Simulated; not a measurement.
# Phonons of InP (F-43m) against volume

Wanted: Grüneisen parameters and pressure coefficients of the modes of InP (F-43m).

Method: DFT PBE, scalar-relativistic, plane waves, PAW; PAW set soft_1.

Most raw output is cut from this account.

The database entry behind the starting cell differs from later determinations by our own check (0.1 to 0.3 % short, probably kX units), so it need not match the best structure at ambient conditions.

In doubt: the program warns that the response may not be converged on this k-mesh (step 5), which bears on the force constants and all frequencies.

## Step 1: Starting point

Symmetry: F-43m, No. 216, cubic system. Conventional cell: a = 5.861 Å, b = 5.861 Å, c = 5.861 Å, α = 90.00°, β = 90.00°, γ = 90.00°. P has 4 In at 2.54 Å nearest. Nearest to In lie 4 P at 2.54 Å. Farther neighbours are not listed.

## Step 2: Bringing the structure to rest

Harmonic phonons are second derivatives at a point where the forces vanish, and they are wanted at zero stress, so atoms and cell are relaxed first.

input.yaml

```yaml
crystal:
  lattice:
    - [0.0, 2.9305, 2.9305]
    - [2.9305, 0.0, 2.9305]
    - [2.9305, 2.9305, 0.0]
  atoms:
    - { symbol: P, position: [0.75, 0.75, 0.75] }
    - { symbol: In, position: [0.0, 0.0, 0.0] }
kpoints:
  mp_grid: { grid: [8, 8, 8] }
hamiltonian:
  xc: pbe
  pseudopotentials: { kind: paw, paw: { folder: soft_1 } }
scf:
  occupations: { method: gaussian, width: 0.02 }
output:
  forces: true
  stress: true
  eigenvalues: true
  write_density: true
  write_potential: true
  elf: true
  volumetric_format: npy
relax:
  adjacent_minimum: "off"
  f_tol: 0.005
  max_steps: 80
  cell: { stress_tol: 0.05 }
```

Command:

```console
$ dft run input.yaml --threads 4 --pin off --max-ram 10240MiB --backend cpu --events-out ev --progress --plain --runs-dir out
```

It took 1.9 s on 4 threads of AMD EPYC 9B14 (Zen 4), shared host; peak memory 0.41 GiB; 6.1 s of CPU time.

Step by step:

```
step  energy less that of the first step (eV)  largest force component (eV/Å)  pressure (GPa)  volume (Å³)
   1                                   0.0000                          0.0000            3.35        50.33
   2                                  -0.0250                          0.0000           -0.34        53.22
   3                                  -0.0254                          0.0000           -0.03        52.94
  4*                                  -0.0257                          0.0000           -0.03        52.94
```

Relaxation steps marked * repeat the geometry before them on a plane-wave basis chosen anew for their cell, so energy and pressure can jump there.

The run keeps the 24 symmetry operations that it works with, so distortions that break them were not tested.

| conventional cell, symmetrised | before | after | change |
| --- | --- | --- | --- |
| a (Å) | 5.861 | 5.960 | +1.7 % |
| b (Å) | 5.861 | 5.960 | +1.7 % |
| c (Å) | 5.861 | 5.960 | +1.7 % |
| volume (Å³/atom) | 25.17 | 26.47 | +5.2 % |

Final coordinates:

```xyz
2
Lattice="0.0000 2.9802 2.9802 2.9802 0.0000 2.9802 2.9802 2.9802 0.0000" Properties=species:S:1:pos:R:3 pbc="T T T"
P     4.4703    4.4703    4.4703
In    0.0000    0.0000    0.0000
```

Numbers from this step:

```yaml
pressure: -0.02942 GPa
gap_on_the_k_mesh: 0.4384 eV
volume_per_atom: 26.47 Å³
```

Electrostatic potential energy in the ac plane of a cell with a along [110], b along [-110] and c along [001] of the cube at fractional y = 0.000, with atoms of P and In within 0.2 Å of it. With pseudopotentials it is smooth inside the atoms' cores, unlike the true potential.

Ten even steps from '0' (-40 eV) to '9' (11 eV), each cell a mean:
```
114899998621114899998621
236899999752236899999752
678999999986678999999986
999999999999999999999999
999999999999999999999999
999999999999999999999999
999999999999999999999999
999999999999999999999999
999999999999999999999999
999986678999999986678999
999841027999999841027999
999720005899999720005899
888720005888888720005888
457863247865457863247865
125888788732125888788732
114799998621114799998621
```
Columns run along a (8.4 Å; values clipped at the 3rd and 97th percentile), rows up along c (6.0 Å), edges of the conventional cell, whose origin can differ from the input's. Atoms in or near the plane, at fractional coordinates: P at (0.75, 0.25), P at (0.25, 0.25), In at (0.50, 0.00), In at (0.00, 0.00).

ELF in the ac plane of a cell with a along [110], b along [-110] and c along [001] of the cube at fractional y = 0.000, with atoms of P and In within 0.2 Å of it. It is the smooth field of the valence electrons, not physical close to the nuclei.

Values, 9 rows by 16 columns, each cell a mean:
```
0.08 0.22 0.22 0.19 0.18 0.21 0.24 0.12 0.08 0.22 0.22 0.19 0.18 0.21 0.24 0.12
0.22 0.21 0.13 0.04 0.03 0.10 0.19 0.22 0.22 0.21 0.13 0.04 0.03 0.10 0.19 0.22
0.12 0.09 0.04 0.02 0.01 0.03 0.07 0.12 0.12 0.09 0.04 0.02 0.01 0.03 0.07 0.12
0.02 0.02 0.04 0.08 0.10 0.05 0.02 0.02 0.02 0.02 0.04 0.08 0.10 0.05 0.02 0.02
0.01 0.07 0.28 0.50 0.53 0.36 0.12 0.02 0.01 0.07 0.28 0.50 0.53 0.36 0.12 0.02
0.06 0.30 0.64 0.71 0.69 0.69 0.43 0.10 0.06 0.30 0.64 0.71 0.69 0.69 0.43 0.10
0.20 0.54 0.77 0.26 0.11 0.69 0.67 0.26 0.20 0.54 0.77 0.26 0.11 0.69 0.67 0.26
0.21 0.35 0.78 0.70 0.59 0.83 0.49 0.23 0.21 0.35 0.78 0.70 0.59 0.83 0.49 0.23
0.04 0.19 0.39 0.65 0.67 0.51 0.23 0.07 0.04 0.19 0.39 0.65 0.67 0.51 0.23 0.07
```
Columns run along a (8.4 Å), rows up along c (6.0 Å), edges of the conventional cell, whose origin can differ from the input's. Atoms in or near the plane, at fractional coordinates: P at (0.75, 0.25), P at (0.25, 0.25), In at (0.50, 0.00), In at (0.00, 0.00).

Valence density in the ac plane of a cell with a along [110], b along [-110] and c along [001] of the cube at fractional y = 0.000, with atoms of P and In within 0.2 Å of it. It is the smooth field of the valence electrons, not physical close to the nuclei.

Ten steps, logarithmic in the rise over the least value, from '_' (0.01 × 1e0 e/Å³) to '@' (9.49 × 1e0 e/Å³), each cell a mean:
```
@@%%++::........::--##@@@@%%++::........::--##@@
##**--..________..::++####**--..________..::++##
----::..__________..::------::..__________..::--
......______________..........______________....
________________________________________________
________________________________________________
________________________________________________
________........________________........________
______..::::::::..____________..::::::::..______
____..::----==--::..________..::----==--::..____
____..--========--::..______..--========--::..__
....::--==::::--==--........::--==::::--==--....
::::--====----====--::::::::--====----====--::::
++==----==========----++++==----==========----++
%%##==--------------**%%%%##==--------------**%%
@@%%**--::::::::::==##@@@@%%**--::::::::::==##@@
```
Columns run along a (8.4 Å), rows up along c (6.0 Å), edges of the conventional cell, whose origin can differ from the input's. Atoms in or near the plane, at fractional coordinates: P at (0.75, 0.25), P at (0.25, 0.25), In at (0.50, 0.00), In at (0.00, 0.00).

In this step the volume went from 25.17 to 26.47 Å³/atom.

## Step 3: Relaxation

The relaxation is repeated from its end, on the mesh and smearing that suit the cell and gap now reached.

input.yaml, the sections that differ from step 2:

```yaml
crystal:
  lattice:
    - [0.0, 2.9801820402, 2.9801820402]
    - [2.9801820402, 0.0, 2.9801820402]
    - [2.9801820402, 2.9801820402, 0.0]
  atoms:
    - { symbol: P, position: [0.75, 0.75, 0.75] }
    - { symbol: In, position: [0.0, 0.0, 0.0] }
kpoints:
  mp_grid: { grid: [10, 10, 10] }
# hamiltonian, scf, output, relax: as in step 2
```

Elapsed: 1.5 s, on 4 threads; peak memory 0.43 GiB; 5 s of CPU time.

Little changed from the start: no atom moved by 0.005 Å and no cell edge by 0.1 %.

This step gave:

```yaml
pressure: -0.02058 GPa
gap_on_the_k_mesh: 0.4389 eV
```

In this step the volume went from 26.47 to 26.47 Å³/atom.

## Step 4: Tight relaxation

A first tight relaxation and response on 12×12×12 k points, not shown, drew a warning on the mesh, so the tight relaxation is repeated on 20×20×20 points.

input.yaml, the sections that differ from step 3:

```yaml
crystal:
  lattice:
    - [0.0, 2.9798598475, 2.9798598475]
    - [2.9798598475, 0.0, 2.9798598475]
    - [2.9798598475, 2.9798598475, 0.0]
  atoms:
    - { symbol: P, position: [0.75, 0.75, 0.75] }
    - { symbol: In, position: [0.0, 0.0, 0.0] }
kpoints:
  mp_grid: { grid: [20, 20, 20] }
scf:
  occupations: { method: fixed }
relax:
  adjacent_minimum: "off"
  f_tol: 0.001
  max_steps: 60
  cell: { stress_tol: 0.01 }
# hamiltonian, output: as in step 3
```

Wall time 6.4 s (4 threads); peak memory 0.6 GiB; 24 s of CPU time.

Little changed from the start: no atom moved by 0.005 Å and no cell edge by 0.1 %.

This step gave:

```
pressure          : 0.006788 GPa
gap on the k-mesh : 0.4409 eV
volume per atom   : 26.46 Å³
```

Valence density in the ac plane of a cell with a along [110], b along [-110] and c along [001] of the cube at fractional y = 0.000, with atoms of P and In within 0.2 Å of it. It is the smooth field of the valence electrons, not physical close to the nuclei.

Values in units of 1e0 e/Å³, 9 rows by 16 columns, each cell a mean:
```
5.4 1.5 0.2 0.1 0.1 0.1 0.7 4.2 5.4 1.5 0.2 0.1 0.1 0.1 0.7 4.2
0.4 0.2 0.1 0.0 0.0 0.0 0.1 0.4 0.4 0.2 0.1 0.0 0.0 0.0 0.1 0.4
0.1 0.0 0.0 0.0 0.0 0.0 0.0 0.1 0.1 0.0 0.0 0.0 0.0 0.0 0.0 0.1
0.0 0.0 0.0 0.0 0.0 0.0 0.0 0.0 0.0 0.0 0.0 0.0 0.0 0.0 0.0 0.0
0.0 0.0 0.1 0.1 0.2 0.1 0.0 0.0 0.0 0.0 0.1 0.1 0.2 0.1 0.0 0.0
0.0 0.1 0.3 0.5 0.6 0.4 0.1 0.0 0.0 0.1 0.3 0.5 0.6 0.4 0.1 0.0
0.1 0.2 0.5 0.4 0.3 0.6 0.3 0.1 0.1 0.2 0.5 0.4 0.3 0.6 0.3 0.1
1.0 0.5 0.5 0.6 0.6 0.6 0.4 0.8 1.0 0.5 0.5 0.6 0.6 0.6 0.4 0.8
7.1 2.0 0.3 0.3 0.3 0.3 1.0 5.6 7.1 2.0 0.3 0.3 0.3 0.3 1.0 5.6
```
Columns run along a (8.4 Å), rows up along c (6.0 Å), edges of the conventional cell, whose origin can differ from the input's. Atoms in or near the plane, at fractional coordinates: P at (0.75, 0.25), P at (0.25, 0.25), In at (0.50, 0.00), In at (0.00, 0.00).

Electrostatic potential energy in the ac plane of a cell with a along [110], b along [-110] and c along [001] of the cube at fractional y = 0.000, with atoms of P and In within 0.2 Å of it. With pseudopotentials it is smooth inside the atoms' cores, unlike the true potential.

Ten even steps from '0' (-40 eV) to '9' (11 eV), each cell a mean:
```
114899998621114899998621
236899999752236899999752
678999999986678999999986
999999999999999999999999
999999999999999999999999
999999999999999999999999
999999999999999999999999
999999999999999999999999
999999999999999999999999
999986678999999986678999
999841027999999841027999
999720005899999720005899
888720005888888720005888
457863247865457863247865
125888788732125888788732
114799998621114799998621
```
Columns run along a (8.4 Å; values clipped at the 3rd and 97th percentile), rows up along c (6.0 Å), edges of the conventional cell, whose origin can differ from the input's. Atoms in or near the plane, at fractional coordinates: P at (0.75, 0.25), P at (0.25, 0.25), In at (0.50, 0.00), In at (0.00, 0.00).

ELF in the ac plane of a cell with a along [110], b along [-110] and c along [001] of the cube at fractional y = 0.000, with atoms of P and In within 0.2 Å of it. It is the smooth field of the valence electrons, not physical close to the nuclei.

Ten even steps from '_' (0.01) to '@' (0.86), each cell a mean:
```
__..::::::::::::::::..____..::::::::::::::::..__
..::::::..____..::::::::..::::::..____..::::::::
::::::..________..::::::::::::..________..::::::
::::..____________....::::::..____________....::
....__________________......__________________..
________________________________________________
__________......__________________......________
______..::====--::____________..::====--::______
____..--**##%%##++::________..--**##%%##++::____
__..--**%%%%%%%%##++::____..--**%%%%%%%%##++::__
__::++%%##++==**%%##--..__::++%%##++==**%%##--..
..--##@@**..__--%%%%++::..--##@@**..__--%%%%++::
::--**@@%%--..**@@%%==::::--**@@%%--..**@@%%==::
::::==%%@@%%##@@@@**::::::::==%%@@%%##@@@@**::::
__..::++%%@@@@@@##--::..__..::++%%@@@@@@##--::..
____::--++******==::..______::--++******==::..__
```
Columns run along a (8.4 Å), rows up along c (6.0 Å), edges of the conventional cell, whose origin can differ from the input's. Atoms in or near the plane, at fractional coordinates: P at (0.75, 0.25), P at (0.25, 0.25), In at (0.50, 0.00), In at (0.00, 0.00).

The forces vanish by symmetry and the pressure is 0.007 GPa, within the tolerances set. The cell now holds 26.46 Å³/atom.

## Step 5: Modes at rest

The modes at rest are the reference of the series, and the response to a field gives the dielectric tensor and the Born charges.

input.yaml, the sections that differ from step 4:

```yaml
output:
  eigenvalues: true
phonons:
  method: dfpt
  dielectric: true
  rigid_motions: translations
# crystal, kpoints, hamiltonian, scf: as in step 4
# relax: removed
```

Elapsed: 1.7 min, on 4 threads; peak memory 3.1 GiB.

Numbers from this step:

| Item | Value |
| --- | --- |
| sum-rule residual before enforcement | 9.71e-5 eV/Å² |
| miss of the charge sum rule | 2.14e-4 e |
| estimated error of the dielectric tensor | 0.03636 |
| estimated error of the Born charges | 0.01377 e |
| point group | -43m |
| highest optical mode at the zone centre (no LO-TO term) | 284.1 cm⁻¹ |
| lowest optical zone-centre mode | 284.1 cm⁻¹ |
| mean high-frequency dielectric constant | 11.88 |
| largest Born charge (third of the trace) | -2.604 e |
| mean static dielectric constant | 15.08 |
| top of the zone-centre spectrum with the field | 320.1 cm⁻¹ |

Without the LO-TO term. Patterns of degenerate modes are one choice out of their space. The modes at Γ (shares of kinetic energy by element, %):

```csv
mode,frequency (cm⁻¹),symmetry,P %,In %
1,0.0,acoustic,21,79
2,0.0,acoustic,21,79
3,0.0,acoustic,21,79
4,284.1,T2,79,21
5,284.1,T2,79,21
6,284.1,T2,79,21
```

Displacements in mode 6 (284.1 cm⁻¹), the largest set to 1:
```
P1   0.00  1.00  0.00
In2  0.00 -0.27  0.00
```

Optical modes at the zone centre, without and with the macroscopic field of the longitudinal modes; each column is sorted by frequency, so a row need not hold one and the same mode. Modes with and without the field, by row:

| rank among optical modes | no field (cm⁻¹) | q along (1, 0, 0) (cm⁻¹) |
| --- | --- | --- |
| 1 | 284.1 | 284.1 |
| 2 | 284.1 | 284.1 |
| 3 | 284.1 | 320.1 |

Born charge (rows field, columns displacement) (e), principal values of the symmetric part by kind of site:

```
atom  atoms with these values    low  middle   high   mean
  P1                        1  -2.60   -2.60  -2.60  -2.60
 In2                        1   2.60    2.60   2.60   2.60
```

In full for P1:

```
-2.60  0.00  0.00
 0.00 -2.60  0.00
 0.00  0.00 -2.60
```

High-frequency dielectric tensor:

```
11.88  0.00  0.00
 0.00 11.88  0.00
 0.00  0.00 11.88
```

Static dielectric tensor (ions relaxed, fixed cell):

```
15.08  0.00  0.00
 0.00 15.08  0.00
 0.00  0.00 15.08
```

Transverse modes. Infrared lines, with heights relative to the strongest:

```
position (cm⁻¹)  label  relative intensity
            284     T2                 100
```

Before it was imposed, the acoustic sum rule was missed by 9.7e-5 eV/Å² and the charge sum rule by 2.1e-4 e. Small misses are needed for a sound result but don't prove that mesh and cutoff are converged. The lowest optical mode is real, 284 cm⁻¹.

The log warns of the k mesh: “the force constants stand on the 20×20×20 k-mesh, whose period is 10.49 times the interband length at k = (0.0000, 0.0000, 0.0000), direct gap 0.441 eV, under 14: take them and everything formed from them as unconverged”. So the frequencies of this run count as unconverged too.

## Step 6: Ground state of a member: 1.06 times the volume at rest

The cell is set to 1.06 times the volume at rest; symmetry leaves nothing else free, so this is a single point.

input.yaml, the sections that differ from step 5:

```yaml
crystal:
  lattice:
    - [0.0, 3.0383033095, 3.0383033095]
    - [3.0383033095, 0.0, 3.0383033095]
    - [3.0383033095, 3.0383033095, 0.0]
  atoms:
    - { symbol: P, position: [0.75, 0.75, 0.75] }
    - { symbol: In, position: [0.0, 0.0, 0.0] }
scf:
  occupations: { method: gaussian, width: 0.02 }
output:
  forces: true
  stress: true
  eigenvalues: true
# kpoints, hamiltonian: as in step 5
# phonons: removed
```

Run time: 2.6 s. Hardware: 4 threads; peak memory 0.56 GiB.

Numbers from this step:

| Item | Value |
| --- | --- |
| pressure | -3.009 GPa |
| volume per atom | 28.05 Å³ |
| gap on the k-mesh | 0.1241 eV |

The forces vanish by symmetry, at a pressure of -3.01 GPa.

## Step 7: Modes of this member: 1.06 times the volume at rest

The zone-centre modes follow for 1.06 times the volume at rest.

Edit input.yaml of step 6 so:

```diff
@@ -16,4 +16,4 @@
 output:
-  forces: true
-  stress: true
   eigenvalues: true
+phonons:
+  method: dfpt
```

Run time: 23 s. Hardware: 4 threads; peak memory 1.6 GiB; 83 s of CPU time.

Numbers from this step:

| Item | Value |
| --- | --- |
| sum-rule residual before enforcement | 5.89e-5 eV/Å² |
| highest optical mode at the zone centre (no LO-TO term) | 262.7 cm⁻¹ |
| lowest optical zone-centre mode | 262.7 cm⁻¹ |

Without the LO-TO term. Patterns of degenerate modes are one choice out of their space. The modes at Γ (shares of kinetic energy by element, %):

```csv
mode,frequency (cm⁻¹),symmetry,P %,In %
1,0.0,acoustic,21,79
2,0.0,acoustic,21,79
3,0.0,acoustic,21,79
4,262.7,T2,79,21
5,262.7,T2,79,21
6,262.7,T2,79,21
```

The optical mode without the LO-TO term lies at 262.7 cm⁻¹.

## Step 8: Ground state of a member: 0.9 times the volume at rest

The cell is set to 0.9 times the volume at rest; symmetry leaves nothing else free, so this is a single point.

input.yaml, the sections that differ from step 7:

```yaml
crystal:
  lattice:
    - [0.0, 2.8770230504, 2.8770230504]
    - [2.8770230504, 0.0, 2.8770230504]
    - [2.8770230504, 2.8770230504, 0.0]
  atoms:
    - { symbol: P, position: [0.75, 0.75, 0.75] }
    - { symbol: In, position: [0.0, 0.0, 0.0] }
output:
  forces: true
  stress: true
  eigenvalues: true
# kpoints, hamiltonian, scf: as in step 7
# phonons: removed
```

It took 2.2 s on 4 threads; peak memory 0.55 GiB; 8 s of CPU time.

Numbers from this step:

```
pressure          : 8.018 GPa
gap on the k-mesh : 1.013 eV
volume per atom   : 23.81 Å³
```

The forces vanish by symmetry, at a pressure of 8.02 GPa.

(Continued in part 2 of 2.)

[Logs are printed without paths, hosts, clocks, repeated set-up lines and the standing remarks that a program may print on its own settings, such as how far it seeks lower states.]

[Hosts, paths, dates, database ids (printed as entryN), source tags and the programs' standing remarks are cut or masked in the printed files.]
